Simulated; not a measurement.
# TaS2 (1T sheet): Hubbard U and Hund's J by constrained RPA

Aim: U, U′ and J for the Ta t2g shell of TaS2 (1T sheet).

Main program and level: unnamed code; non-magnetic PBEsol, then constrained RPA, plane waves, PAW.

Most raw output is cut from this account.

## Step 1: Starting point

The cell holds 3 atoms: 1 Ta and 2 S. Cell: a = 3.328 Å, b = 3.328 Å, c = 29.617 Å, α = 90.0°, β = 90.0°, γ = 120.0°. Vacuum lies along c.

The structure was relaxed with PBEsol. The structure was generated from a model, not taken from a measurement. The runs that relaxed it are not among those shown. The program's search for lower electronic states was switched off, so nothing shows that the state found is the lowest. Spin-orbit coupling is left out unless a step names it. The default PAW set here is soft_2. Its files were made with PBE. The Coulomb interaction is cut off across the vacuum.

## Step 2: PBEsol bands and orbital weights

This step: DFT, PBEsol, plane waves, PAW.

File input.yaml:

```yaml
crystal:
  lattice:
    - [0.0, 2.35348225, 2.35348225]
    - [2.35348225, -2.35348225, 0.0]
    - [17.09949059, 17.09949059, -17.09949059]
  atoms:
    - { symbol: Ta, position: [0.0, 0.0, 0.3192165679] }
    - { symbol: S, position: [0.3333333333, 0.6666666667, 0.3709916613] }
    - { symbol: S, position: [0.6666666667, 0.3333333333, 0.2674414745] }
  periodic: [true, true, false]
kpoints:
  mp_grid: { grid: [12, 12, 1] }
  band_path:
    path:
      - [0.0, 0.0, 0.0]
      - [0.5, 0.0, 0.0]
      - [0.33333333, 0.33333333, 0.0]
      - [0.0, 0.0, 0.0]
    npoints: 10
hamiltonian:
  xc: pbesol
scf:
  occupations: { method: gaussian, width: 0.08 }
  n_extra_bands: 19
  max_iter: 150
  lower_state_search: "off"
output:
  eigenvalues: true
  forces: true
  stress: true
  fatbands: true
  write_density: true
  write_potential: true
  elf: true
  volumetric_format: npy
```

Launch:

```
dft run input.yaml --threads 4 --pin off --max-ram 14745MiB --backend cpu --events-out ev --progress --plain --runs-dir out
```

Elapsed: 8 s, on 4 threads of Arm Neoverse V1, shared host; peak memory 0.65 GiB; 30 s of CPU time.

Electronic bands along the path, in eV, zero at the Fermi level:

```csv
point,band 9,band 10,band 11,band 12,band 13,band 14,band 15,band 16
Γ,-3.84,-2.70,-0.66,-0.66,0.11,0.11,0.32,4.07
halfway,-4.18,-3.62,-2.15,-1.96,-0.59,1.63,1.69,3.58
M,-4.42,-3.90,-2.84,-1.91,-1.20,2.60,3.19,4.64
halfway,-4.27,-3.91,-3.54,-2.93,0.05,2.29,2.62,3.87
K,-5.37,-3.65,-3.65,-3.51,1.46,1.64,1.64,4.45
halfway,-4.61,-3.37,-3.23,-2.06,0.28,0.76,2.42,3.38
Γ,-3.84,-2.70,-0.66,-0.66,0.11,0.11,0.32,4.07
```

Of the projections kept (Ta 5d, S 3p), the largest for each band there; the rest of the weight can lie on other orbitals:

```csv
point,band 9,band 10,band 11,band 12,band 13,band 14,band 15,band 16
Γ,Ta 5d 0.55,S 3p 0.99,S 3p 0.98,S 3p 0.98,Ta 5d 0.95,Ta 5d 0.95,Ta 5d 0.60,S 3p 0.53
M,S 3p 0.54,S 3p 0.55,S 3p 0.95,S 3p 0.97,Ta 5d 0.68,Ta 5d 0.99,Ta 5d 0.81,S 3p 0.17
K,S 3p 0.65,S 3p 0.68,S 3p 0.68,S 3p 0.97,Ta 5d 0.83,Ta 5d 0.65,Ta 5d 0.65,Ta 5d 0.45
Γ,Ta 5d 0.55,S 3p 0.99,S 3p 0.98,S 3p 0.98,Ta 5d 0.95,Ta 5d 0.95,Ta 5d 0.60,S 3p 0.53
```

Valence density in the ca plane at fractional y = 0.000, with atoms of Ta within 0.2 Å of it. It is the smooth field of the valence electrons, not physical close to the nuclei.

Values in e/Å³, 5 rows by 16 columns, each cell a mean:
```
0.0 0.0 0.0 0.0 0.0 0.0 0.0 0.2 2.4 2.5 0.2 0.0 0.0 0.0 0.0 0.0
0.0 0.0 0.0 0.0 0.0 0.0 0.1 0.4 0.5 0.5 0.4 0.1 0.0 0.0 0.0 0.0
0.0 0.0 0.0 0.0 0.0 0.0 0.1 0.5 0.3 0.3 0.5 0.1 0.0 0.0 0.0 0.0
0.0 0.0 0.0 0.0 0.0 0.0 0.1 0.3 0.8 0.9 0.3 0.1 0.0 0.0 0.0 0.0
0.0 0.0 0.0 0.0 0.0 0.0 0.0 0.2 2.8 2.9 0.2 0.0 0.0 0.0 0.0 0.0
```
Columns run along c (16.0 Å, from fractional 0.02 to 0.56 of the cell), rows up along a (3.3 Å). Atoms in or near the plane, at fractional coordinates: Ta at (0.32, 0.00).

Electrostatic potential energy in the ca plane at fractional y = 0.000, with atoms of Ta within 0.2 Å of it. With pseudopotentials it is smooth inside the atoms' cores, unlike the true potential.

Values in eV, 5 rows by 16 columns, each cell a mean:
```
  0   0   0   0   0   0  -1  -5 -35 -35  -6  -1   0   0   0   0
  0   0   0   0   0   0  -2  -6 -13 -14  -7  -2   0   0   0   0
  0   0   0   0   0   0  -3  -9  -6  -6  -9  -3   0   0   0   0
  0   0   0   0   0   0  -1  -6 -20 -20  -6  -1   0   0   0   0
  0   0   0   0   0   0  -1  -6 -38 -38  -6  -1   0   0   0   0
```
Columns run along c (16.0 Å, from fractional 0.02 to 0.56 of the cell; values clipped at the 3rd and 97th percentile), rows up along a (3.3 Å). Atoms in or near the plane, at fractional coordinates: Ta at (0.32, 0.00).

## Step 3: Constrained RPA: Ta t2g, bands v1 to c2, 6×6×1 mesh, medium accuracy

Constrained RPA screens the interaction with every transition except those inside the target bands, which a later many-body model would treat itself.

This step: constrained RPA on PBEsol, plane waves, PAW.

input.yaml, the sections that differ from step 2:

```yaml
kpoints:
  mp_grid: { grid: [12, 12, 1] }
output:
  crpa:
    kmesh: [6, 6, 1]
    target_bands: [v1, c2]
    projections: [{ species: Ta, l: d, shell: 5, orbitals: [dxz, dyz, dxy] }]
  local_orbitals:
    kmesh: [12, 12, 1]
    orbitals: [{ species: Ta, l: d, shell: 5, orbitals: [dxz, dyz, dxy] }]
    window: { bands: [v1, c2] }
    seedname: lo
# crystal, hamiltonian, scf: as in step 2
```

Wall time 64 s (4 threads); peak memory 1.6 GiB.

This step gave:

- U: 1.969 eV
- U prime (inter-orbital): 1.526 eV
- J: 0.2001 eV
- bare V: 8.693 eV
- bare J: 0.2870 eV
- stated bound on U: 0.002564 eV
- U over bare V: 0.2266
- electrons in the window: 1
- head of the constrained inverse dielectric matrix: 0.4225
- least eigenvalue of the projection's overlap: 0.4868
- target functions: 3
- bands in the sums: 30
- r.m.s. miss of the model bands: 0.01143 eV
- width of the target bands: 4.381 eV
- weight of the projected orbitals in the window: 0.7209

On the Ta t2g shell, screening brings the on-site interaction from 8.7 eV down to U = 1.97 eV.

Kanamori averages over each shell's functions. Crpa shells, by row:

```csv
site,element,shell,orbitals,U (eV),U' (eV),J (eV),bare V (eV),bare V' (eV),bare J (eV),bound on U (eV)
1,Ta,5D,3,1.969,1.526,0.2001,8.693,8,0.287,0.002564
```

Density-density elements U_iijj, eV. U matrix, by row:

```csv
orbital,Ta1 dxz,Ta1 dyz,Ta1 dxy
Ta1 dxz,1.969,1.526,1.526
Ta1 dyz,1.526,1.969,1.526
Ta1 dxy,1.526,1.526,1.969
```

Exchange elements U_ijji, eV. J matrix, by row:

```csv
orbital,Ta1 dxz,Ta1 dyz,Ta1 dxy
Ta1 dxz,-,0.2,0.2
Ta1 dyz,0.2,-,0.2
Ta1 dxy,0.2,0.2,-
```

Projected local orbitals of the target window. The electronic bands at the labelled points (eV, zero at the Fermi level; # counts the bands kept):

```csv
point,#1,#2,#3
Γ,0.11,0.11,0.32
halfway,-0.59,1.63,1.69
M,-1.20,2.60,3.19
halfway,0.05,2.29,2.62
K,1.46,1.64,1.64
halfway,0.28,0.76,2.42
Γ,0.11,0.11,0.32
```

The same for Kohn-Sham, solved directly:

```csv
point,#1,#2,#3
Γ,0.11,0.11,0.32
M,-1.20,2.60,3.19
K,1.46,1.64,1.64
Γ,0.11,0.11,0.32
```

Onsite levels, by row:

```csv
orbital,level less Fermi level (eV)
Ta1 dxz,1.261
Ta1 dyz,1.261
Ta1 dxy,1.261
```

Largest distinct elements between sites. Hoppings, by row:

```csv
from,to,cell,distance (Å),t (eV)
Ta1 dxy,Ta1 dxy,0 -1 0,3.328,-0.7746
Ta1 dxz,Ta1 dxz,0 1 0,3.328,0.1761
Ta1 dxy,Ta1 dxy,0 -3 0,9.985,-0.064
Ta1 dxz,Ta1 dyz,0 1 0,3.328,0.049
Ta1 dxz,Ta1 dyz,2 1 0,5.765,-0.0429
Ta1 dyz,Ta1 dxz,-2 1 0,8.806,0.0327
Ta1 dxz,Ta1 dyz,-1 0 0,3.328,-0.0298
Ta1 dyz,Ta1 dxz,0 -2 0,6.657,-0.0228
Ta1 dyz,Ta1 dyz,1 2 0,5.765,0.0205
Ta1 dxz,Ta1 dxz,-4 -4 0,13.31,-0.0179
Ta1 dxz,Ta1 dxz,-5 -5 0,16.64,-0.0167
Ta1 dxy,Ta1 dxy,0 2 0,6.657,-0.0159
```

## Step 4: Constrained RPA: Ta t2g + anion p, bands v7 to c2, 6×6×1 mesh, medium accuracy

input.yaml, the sections that differ from step 3:

```yaml
output:
  crpa:
    kmesh: [6, 6, 1]
    target_bands: [v7, c2]
    projections:
      - { species: Ta, l: d, shell: 5, orbitals: [dxz, dyz, dxy] }
      - { species: S, l: p, shell: 3 }
  local_orbitals:
    kmesh: [12, 12, 1]
    orbitals:
      - { species: Ta, l: d, shell: 5, orbitals: [dxz, dyz, dxy] }
      - { species: S, l: p, shell: 3 }
    window: { bands: [v7, c2] }
    seedname: lo
# crystal, kpoints, hamiltonian, scf: as in step 3
```

It took 3.8 min on 4 threads; peak memory 1.8 GiB.

Numbers from this step:

```
U                                                 : 4.629 eV
U prime (inter-orbital)                           : 3.901 eV
J                                                 : 0.3390 eV
bare V                                            : 11.45 eV
bare J                                            : 0.4556 eV
stated bound on U                                 : 0.009584 eV
U over bare V                                     : 0.4041
electrons in the window                           : 13.00
head of the constrained inverse dielectric matrix : 0.7190
least eigenvalue of the projection's overlap      : 0.4598
target functions                                  : 9
bands in the sums                                 : 30
r.m.s. miss of the model bands                    : 0.003576 eV
width of the target bands                         : 10.09 eV
weight of the projected orbitals in the window    : 0.9363
```

On the Ta t2g shell, screening brings the on-site interaction from 11.5 eV down to U = 4.63 eV.

Kanamori averages over each shell's functions. Crpa shells, by row:

```csv
site,element,shell,orbitals,U (eV),U' (eV),J (eV),bare V (eV),bare V' (eV),bare J (eV),bound on U (eV)
1,Ta,5D,3,4.629,3.901,0.339,11.45,10.47,0.4556,0.009584
2,S,3P,3,5.144,4.216,0.3872,11.76,10.28,0.6155,0.0114
3,S,3P,3,5.144,4.216,0.3872,11.76,10.28,0.6155,0.0114
```

Density-density elements U_iijj, eV. U matrix, by row:

```csv
orbital,Ta1 dxz,Ta1 dyz,Ta1 dxy,S2 pz,S2 px,S2 py,S3 pz,S3 px,S3 py
Ta1 dxz,4.629,3.901,3.901,2.482,2.929,2.419,2.929,2.482,2.419
Ta1 dyz,3.901,4.629,3.901,2.249,2.581,2.249,2.929,2.419,2.482
Ta1 dxy,3.901,3.901,4.629,2.419,2.929,2.482,2.581,2.249,2.249
S2 pz,2.482,2.249,2.419,5.144,4.216,4.216,2.118,2.18,2.017
S2 px,2.929,2.581,2.929,4.216,5.144,4.216,2.18,2.118,2.017
S2 py,2.419,2.249,2.482,4.216,4.216,5.144,2.017,2.017,1.924
S3 pz,2.929,2.929,2.581,2.118,2.18,2.017,5.144,4.216,4.216
S3 px,2.482,2.419,2.249,2.18,2.118,2.017,4.216,5.144,4.216
S3 py,2.419,2.482,2.249,2.017,2.017,1.924,4.216,4.216,5.144
```

Exchange elements U_ijji, eV. J matrix, by row:

```csv
orbital,Ta1 dxz,Ta1 dyz,Ta1 dxy,S2 pz,S2 px,S2 py,S3 pz,S3 px,S3 py
Ta1 dxz,-,0.339,0.339,0.053,0.154,0.011,0.154,0.053,0.011
Ta1 dyz,0.339,-,0.339,0.005,0.033,0.005,0.154,0.011,0.053
Ta1 dxy,0.339,0.339,-,0.011,0.154,0.053,0.033,0.005,0.005
S2 pz,0.053,0.005,0.011,-,0.387,0.387,0.003,0.008,0.001
S2 px,0.154,0.033,0.154,0.387,-,0.387,0.008,0.003,0.001
S2 py,0.011,0.005,0.053,0.387,0.387,-,0.001,0.001,0
S3 pz,0.154,0.154,0.033,0.003,0.008,0.001,-,0.387,0.387
S3 px,0.053,0.011,0.005,0.008,0.003,0.001,0.387,-,0.387
S3 py,0.011,0.053,0.005,0.001,0.001,0,0.387,0.387,-
```

Projected local orbitals of the target window. The electronic bands at the labelled points (eV, zero at the Fermi level; # counts the bands kept):

```csv
point,#3,#4,#5,#6,#7,#8,#9
Γ,-3.84,-2.70,-0.66,-0.66,0.11,0.11,0.32
halfway,-4.18,-3.62,-2.15,-1.96,-0.59,1.63,1.69
M,-4.42,-3.90,-2.84,-1.91,-1.20,2.60,3.19
halfway,-4.27,-3.91,-3.54,-2.93,0.05,2.29,2.62
K,-5.37,-3.65,-3.65,-3.51,1.46,1.64,1.64
halfway,-4.61,-3.37,-3.23,-2.06,0.28,0.76,2.42
Γ,-3.84,-2.70,-0.66,-0.66,0.11,0.11,0.32
```

The same for Kohn-Sham, solved directly:

```csv
point,#3,#4,#5,#6,#7,#8,#9
Γ,-3.84,-2.70,-0.66,-0.66,0.11,0.11,0.32
M,-4.42,-3.90,-2.84,-1.91,-1.20,2.60,3.19
K,-5.37,-3.65,-3.65,-3.51,1.46,1.64,1.64
Γ,-3.84,-2.70,-0.66,-0.66,0.11,0.11,0.32
```

Onsite levels, by row:

```csv
orbital,level less Fermi level (eV)
Ta1 dxz,-0.188
Ta1 dyz,-0.188
Ta1 dxy,-0.188
S2 pz,-3.3
S2 px,-3.3
S2 py,-3.3
S3 pz,-3.3
S3 px,-3.3
S3 py,-3.3
```

Largest distinct elements between sites. Hoppings, by row:

```csv
from,to,cell,distance (Å),t (eV)
Ta1 dxy,S3 px,-1 0 0,2.458,1.194
Ta1 dxz,Ta1 dxz,-1 -1 0,3.328,-0.9243
S3 pz,S2 pz,-1 -1 0,4.917,0.8816
Ta1 dxy,Ta1 dyz,1 1 0,3.328,0.2918
S2 px,S2 px,-1 -1 0,3.328,0.2563
Ta1 dyz,Ta1 dyz,1 1 0,3.328,0.2441
S2 pz,S2 px,-1 -1 0,3.328,0.2181
S3 pz,S2 pz,0 -1 0,3.619,0.2073
S3 pz,S3 px,-1 -1 0,3.328,0.2045
Ta1 dxz,Ta1 dxz,2 2 0,6.657,0.1401
S3 pz,S2 pz,1 1 0,4.917,-0.1399
S3 py,Ta1 dxz,0 -1 0,4.138,-0.1113
```

## Step 5: Constrained RPA: Ta d + anion p, bands v7 to c4, 6×6×1 mesh, medium accuracy

input.yaml, the sections that differ from step 4:

```yaml
output:
  crpa:
    kmesh: [6, 6, 1]
    target_bands: [v7, c4]
    projections: [{ species: Ta, l: d, shell: 5 }, { species: S, l: p, shell: 3 }]
  local_orbitals:
    kmesh: [12, 12, 1]
    orbitals: [{ species: Ta, l: d, shell: 5 }, { species: S, l: p, shell: 3 }]
    window: { bands: [v7, c4] }
    seedname: lo
# crystal, kpoints, hamiltonian, scf: as in step 4
```

Wall time 5.1 min (4 threads); peak memory 2 GiB; 20 min of CPU time.

This step gave:

```yaml
u: 6.015 eV
u_prime_inter_orbital: 5.346 eV
j: 0.3070 eV
bare_v: 11.10 eV
bare_j: 0.4024 eV
stated_bound_on_u: 0.01894 eV
u_over_bare_v: 0.5419
electrons_in_the_window: 13
head_of_the_constrained_inverse_dielectric_matrix: 0.8412
least_eigenvalue_of_the_projection_s_overlap: 0.07188
target_functions: 11
bands_in_the_sums: 34
r_m_s_miss_of_the_model_bands: 0.01153 eV
width_of_the_target_bands: 12.36 eV
weight_of_the_projected_orbitals_in_the_window: 0.9040
```

On the Ta d shell, screening brings the on-site interaction from 11.1 eV down to U = 6.01 eV.

Kanamori averages over each shell's functions. Crpa shells, by row:

```csv
site,element,shell,orbitals,U (eV),U' (eV),J (eV),bare V (eV),bare V' (eV),bare J (eV),bound on U (eV)
1,Ta,5D,5,6.015,5.346,0.307,11.1,10.21,0.4024,0.01894
2,S,3P,3,6.612,5.694,0.4348,12.04,10.65,0.647,0.02087
3,S,3P,3,6.612,5.694,0.4348,12.04,10.65,0.647,0.02087
```

Density-density elements U_iijj, eV. U matrix, by row:

```csv
orbital,Ta1 dz2,Ta1 dxz,Ta1 dyz,Ta1 dx2-y2,Ta1 dxy,S2 pz,S2 px,S2 py,S3 pz,S3 px,S3 py
Ta1 dz2,5.587,5.397,5.397,4.895,5.155,3.082,3.262,3.073,3.606,3.337,3.337
Ta1 dxz,5.397,6.3,5.554,5.236,5.554,3.342,3.563,3.284,3.563,3.342,3.284
Ta1 dyz,5.397,5.554,6.3,5.236,5.554,3.095,3.271,3.095,3.563,3.284,3.342
Ta1 dx2-y2,4.895,5.236,5.236,5.587,5.477,3.246,3.491,3.255,3.147,2.991,2.991
Ta1 dxy,5.155,5.554,5.554,5.477,6.3,3.284,3.563,3.342,3.271,3.095,3.095
S2 pz,3.082,3.342,3.095,3.246,3.284,6.612,5.694,5.694,2.707,2.719,2.653
S2 px,3.262,3.563,3.271,3.491,3.563,5.694,6.612,5.694,2.719,2.707,2.653
S2 py,3.073,3.284,3.095,3.255,3.342,5.694,5.694,6.612,2.653,2.653,2.605
S3 pz,3.606,3.563,3.563,3.147,3.271,2.707,2.719,2.653,6.612,5.694,5.694
S3 px,3.337,3.342,3.284,2.991,3.095,2.719,2.707,2.653,5.694,6.612,5.694
S3 py,3.337,3.284,3.342,2.991,3.095,2.653,2.653,2.605,5.694,5.694,6.612
```

Exchange elements U_ijji, eV. J matrix, by row:

```csv
orbital,Ta1 dz2,Ta1 dxz,Ta1 dyz,Ta1 dx2-y2,Ta1 dxy,S2 pz,S2 px,S2 py,S3 pz,S3 px,S3 py
Ta1 dz2,-,0.243,0.243,0.346,0.338,0.017,0.054,0.028,0.166,0.074,0.074
Ta1 dxz,0.243,-,0.359,0.306,0.359,0.055,0.094,0.011,0.094,0.055,0.011
Ta1 dyz,0.243,0.359,-,0.306,0.359,0.006,0.021,0.006,0.094,0.011,0.055
Ta1 dx2-y2,0.346,0.306,0.306,-,0.211,0.062,0.129,0.051,0.016,0.005,0.005
Ta1 dxy,0.338,0.359,0.359,0.211,-,0.011,0.094,0.055,0.021,0.006,0.006
S2 pz,0.017,0.055,0.006,0.062,0.011,-,0.435,0.435,0.006,0.007,0.006
S2 px,0.054,0.094,0.021,0.129,0.094,0.435,-,0.435,0.007,0.006,0.006
S2 py,0.028,0.011,0.006,0.051,0.055,0.435,0.435,-,0.006,0.006,0.001
S3 pz,0.166,0.094,0.094,0.016,0.021,0.006,0.007,0.006,-,0.435,0.435
S3 px,0.074,0.055,0.011,0.005,0.006,0.007,0.006,0.006,0.435,-,0.435
S3 py,0.074,0.011,0.055,0.005,0.006,0.006,0.006,0.001,0.435,0.435,-
```

Projected local orbitals of the target window. The electronic bands at the labelled points (eV, zero at the Fermi level; # counts the bands kept):

```csv
point,#3,#4,#5,#6,#7,#8,#9,#10
Γ,-3.84,-2.70,-0.66,-0.66,0.11,0.11,0.32,4.07
halfway,-4.18,-3.62,-2.15,-1.96,-0.59,1.63,1.69,3.58
M,-4.42,-3.90,-2.84,-1.91,-1.20,2.60,3.19,4.64
halfway,-4.27,-3.91,-3.54,-2.93,0.05,2.29,2.62,3.87
K,-5.37,-3.65,-3.65,-3.51,1.46,1.64,1.64,4.45
halfway,-4.61,-3.37,-3.23,-2.06,0.28,0.76,2.42,3.38
Γ,-3.84,-2.70,-0.66,-0.66,0.11,0.11,0.32,4.07
```

The same for Kohn-Sham, solved directly:

```csv
point,#3,#4,#5,#6,#7,#8,#9,#10
Γ,-3.84,-2.70,-0.66,-0.66,0.11,0.11,0.32,4.07
M,-4.42,-3.90,-2.84,-1.91,-1.20,2.60,3.19,4.64
K,-5.37,-3.65,-3.65,-3.51,1.46,1.64,1.64,4.45
Γ,-3.84,-2.70,-0.66,-0.66,0.11,0.11,0.32,4.07
```

## Step 6: The windows together

Times are wall times on 4 threads of Arm Neoverse V1, shared host, good to a factor of about two.

```csv
target,bands,functions,width (eV),bare V (eV),U (eV),U′ (eV),J (eV),U/V,time
Ta t2g,v1–c2,3,4.38,8.69,1.97,1.53,0.20,0.23,64 s
Ta t2g + anion p,v7–c2,9,10.09,11.45,4.63,3.90,0.34,0.40,3.8 min
Ta d + anion p,v7–c4,11,12.36,11.10,6.01,5.35,0.31,0.54,5.1 min
```

## Step 7: Outcome

| Item | Value |
| --- | --- |
| Ta t2g | U 1.97 eV, U′ 1.53 eV, J 0.20 eV, bare V 8.7 eV |
| Ta t2g + anion p | U 4.63 eV, U′ 3.90 eV, J 0.34 eV, bare V 11.5 eV |
| Ta d + anion p | U 6.01 eV, U′ 5.35 eV, J 0.31 eV, bare V 11.1 eV |
| method | constrained RPA on non-magnetic PBEsol, 6×6×1 mesh, static; search for lower states off |

In words: For Ta t2g, screening cuts the on-site interaction from 8.69 eV to 1.97 eV. U − 2J differs from U′ by +0.04 eV, so the Kanamori relation holds well. U is 0.45 times the width of the target bands. With the window Ta t2g + anion p U becomes 4.63 eV and the bare V 11.45 eV, so U/V goes from 0.23 to 0.40. With the window Ta d + anion p U becomes 6.01 eV and the bare V 11.10 eV, so U/V goes from 0.23 to 0.54. The parent state is non-magnetic and the interaction static (zero frequency); U depends on the window and the orbitals, so it belongs to this model alone. The bands cross the Fermi level under this constraint, which need not be the crystal's state: magnetic order, correlation or a lattice distortion may open a gap. Spin-orbit coupling, which is strong for atoms this heavy, is left out. A window that holds the anion p bands defines a model with explicit ligands; its U belongs to that model and is not the U of DFT+U. The projection onto the target orbitals is poor in Ta d + anion p, so those functions are not clean atomic-like orbitals.

[Paths, hosts, dates, memory and timing lines, banners, echoed tables and standing remarks are left out of the program output.]

[Logs are printed without paths, hosts, clocks, repeated set-up lines and the standing remarks that a program may print on its own settings, such as how far it seeks lower states.]

[Runs of the session that timed out or met a known fault of the program may be left out.]

[Hosts, paths, dates, database ids (printed as entryN), source tags and the programs' standing remarks are cut or masked in the printed files.]
